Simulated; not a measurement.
**What other settings do to the phonons of SnTe2 (model cell, started as rutile)**

Wanted: the effect of changed and faulty phonon settings on SnTe2 (model cell, started as rutile).

Calculated with an electronic-structure code; DFT PBE, scalar-relativistic, plane waves, PAW.

Report form: the programs' logs are mostly left out.

The structure was built from a prototype and need not be the compound's stable phase.

## 1. The starting structure

The structure is tetragonal, space group P4_2/mnm (No. 136). Conventional cell: a = 7.058 Å, b = 7.058 Å, c = 4.424 Å, α = 90.00°, β = 90.00°, γ = 90.00°. Nearest to Sn lie 6 Te at 2.97 to 3.01 Å. Nearest to Te lie 3 Sn at 2.97 to 3.01 Å. Farther neighbours and most contacts between anions are not listed.

## 2. Zone-centre response

The cell comes from relaxations at this level that are not shown. The zone centre comes first: it holds the modes that light can see, as far as symmetry allows. No field response is asked, since the mesh shows no gap.

input.yaml

```yaml
crystal:
  lattice:
    - [7.0577214653, 0.0, 0.0]
    - [0.0, 7.0577214653, 0.0]
    - [0.0, 0.0, 4.4240602484]
  atoms:
    - { symbol: Sn, position: [0.0, 0.0, 0.0] }
    - { symbol: Sn, position: [0.5, 0.5, 0.5] }
    - { symbol: Te, position: [0.3020693096, 0.3020693096, 0.0] }
    - { symbol: Te, position: [0.6979306904, 0.6979306904, 0.0] }
    - { symbol: Te, position: [0.8020693096, 0.1979306904, 0.5] }
    - { symbol: Te, position: [0.1979306904, 0.8020693096, 0.5] }
kpoints:
  mp_grid: { grid: [6, 6, 8] }
hamiltonian:
  xc: pbe
scf:
  occupations: { method: methfessel_paxton, width: 0.2 }
output:
  eigenvalues: true
phonons:
  method: dfpt
```

On the command line:

```
> dft run input.yaml --threads 4 --pin off --max-ram 14336MiB --backend cpu --events-out ev --progress --plain --runs-dir out
```

The job ended after 2.6 min (4 threads of Arm Neoverse V2, shared host; peak memory 3.8 GiB; 10 min of CPU time).

This step gave:

- volume per atom: 36.73 Å³
- gap on the k-mesh: 0 eV
- sum-rule residual before enforcement: 1.17e-4 eV/Å²
- point group: 4/mmm
- highest optical mode at the zone centre (no LO-TO term): 135.9 cm⁻¹
- lowest optical zone-centre mode: -55.46 cm⁻¹

Patterns of degenerate modes are one choice out of their space. Modes at Γ, with each element's share of the kinetic energy (negative means imaginary):

```csv
mode,frequency (cm⁻¹),symmetry,Sn %,Te %
1,-55.5,Eu,29,71
2,-55.5,Eu,29,71
3,-48.4,A2g,0,100
4,-36.3,B1g,0,100
5,-11.6,B1u,54,46
6,0.0,acoustic,32,68
7,0.0,acoustic,32,68
8,0.0,acoustic,32,68
9,82.0,Eg,0,100
10,82.0,Eg,0,100
11,86.4,Eu,70,30
12,86.4,Eu,70,30
13,108.0,A1g,0,100
14,114.9,B2g,0,100
15,131.1,A2u,68,32
16,132.4,B1u,46,54
17,135.9,Eu,69,31
18,135.9,Eu,69,31
```

Displacements in mode 2 (-55.5 cm⁻¹), the largest set to 1:
```
Sn1 -1.00 -0.21  0.00
Sn2 -0.98  0.07  0.00
Te3  0.39 -0.92  0.00
Te4  0.39 -0.92  0.00
Te5  0.53  0.99  0.00
Te6  0.53  0.99  0.00
```

Displacements in mode 18 (135.9 cm⁻¹), the largest set to 1:
```
Sn1  0.00 -0.29  0.00
Sn2  0.96  1.00  0.00
Te3 -0.44 -0.46  0.00
Te4 -0.44 -0.46  0.00
Te5  0.00  0.13  0.00
Te6  0.00  0.13  0.00
```

Before it was imposed, the acoustic sum rule was missed by 1.2e-4 eV/Å². Small misses are needed for a sound result but don't prove that mesh and cutoff are converged. The lowest optical mode is imaginary, 55.5i cm⁻¹, so the energy falls along it.

## 3. Response at finite wavevector

Stability and thermal properties need the whole zone. Linear response on a 2×2×2 q mesh gives force constants as far as a supercell of that size would.

Changes to input.yaml since step 2:

```diff
@@ -22 +22,9 @@
   method: dfpt
+  qmesh: [2, 2, 2]
+  temperatures: { t_max: 1000, t_step: 50 }
+  qpath:
+    path:
+      - [[0.0, 0.0, 0.0], [0.0, 0.5, 0.0], [0.5, 0.5, 0.0], [0.0, 0.0, 0.0], [0.0, 0.0, 0.5], [0.0, 0.5, 0.5], [0.5, 0.5, 0.5], [0.0, 0.0, 0.5]]
+      - [[0.0, 0.5, 0.0], [0.0, 0.5, 0.5]]
+      - [[0.5, 0.5, 0.0], [0.5, 0.5, 0.5]]
+    npoints: 10
```

Run time: 15 min. Hardware: 4 threads; peak memory 3.2 GiB; 60 min of CPU time.

This step gave:

| Property | Result |
| --- | --- |
| lowest frequency on the path | -63.89 cm⁻¹ |
| highest frequency on the path or at a solved wavevector | 136.7 cm⁻¹ |
| lowest mode on the q mesh (acoustic modes at Γ apart) | -63.89 cm⁻¹ |

Frequencies (cm⁻¹) solved at each irreducible wavevector; negative means imaginary. Frequencies by wavevector, by row:

| q in reciprocal lattice units | star | mode 1 | mode 2 | mode 3 | mode 4 | mode 16 | mode 17 | mode 18 |
| --- | --- | --- | --- | --- | --- | --- | --- | --- |
| 0 0 0 | 1 | -55.5 | -55.5 | -48.4 | -36.3 | 132.4 | 135.9 | 135.9 |
| 0 0 -0.5 | 1 | -57.9 | -57.9 | -45.2 | -45.2 | 119 | 133.7 | 133.7 |
| 0 -0.5 0 | 2 | -56.4 | -56.4 | -44.8 | -44.8 | 130.9 | 133.9 | 133.9 |
| 0 -0.5 -0.5 | 2 | -52 | -52 | -41 | -41 | 122 | 135.1 | 135.1 |
| -0.5 -0.5 0 | 1 | -63.9 | -63.9 | -55.6 | -55.6 | 130.5 | 133.5 | 133.5 |
| -0.5 -0.5 -0.5 | 1 | -45.8 | -45.8 | -39.3 | -39.3 | 119.9 | 136.6 | 136.6 |

Symmetry leaves 6 wavevectors to solve. The lowest mode among them, the acoustic zeros apart, lies at q = (-0.5, -0.5, 0) and is imaginary, 63.9i cm⁻¹, so the energy falls along it.

## 4. Test: fixed occupations

The change under test: fixed occupations. Fixed occupations suit insulators. Against the base run the input also has a cap on SCF iterations.

Changes to input.yaml since step 3:

```diff
@@ -17,3 +17,4 @@
 scf:
-  occupations: { method: methfessel_paxton, width: 0.2 }
+  occupations: { method: fixed }
+  max_iter: 70
 output:
```

Run time: 2.8 min. Hardware: 4 threads; peak memory 3.8 GiB.

The run was cut off at the time limit after its SCF cycle had converged; no result of it is taken.

The program's message: “Warning: rende”

The fault put into the input: fixed occupations on a metal.

## 5. What came out

```json
{
 "highest optical mode at the zone centre (no LO-TO term), base": "136 cm⁻¹",
 "lowest optical zone-centre mode, base": "-55.5 cm⁻¹"
}
```

In words: With fixed occupations the run was stopped at its time limit after 165 s, which says nothing on the setting. The base run itself has imaginary modes: it ran to its end, but the structure is not a minimum. The q mesh stands for a supercell only 8.8 Å across, so branches between the solved wavevectors are rough. With no gap, or one that is small against the smearing, the frequencies hang on the k mesh and the smearing, most of all near Kohn anomalies. A semilocal functional can close a gap that the real compound would have, so the metallic treatment may be an artefact of the level. Spin-orbit coupling is left out, which can matter for the heavy elements here. A phonon run warned that its eigensolver left some bands unconverged in a pass. The starting cell was built on a prototype and not taken from a measurement, so the phase need not exist. These are harmonic frequencies at zero temperature: anharmonic shifts, linewidths and thermal expansion are left out.

[Logs are printed without paths, hosts, clocks, repeated set-up lines and the standing remarks that a program may print on its own settings, such as how far it seeks lower states.]

[Hosts, paths, dates, database ids (printed as entryN), source tags and the programs' standing remarks are cut or masked in the printed files.]
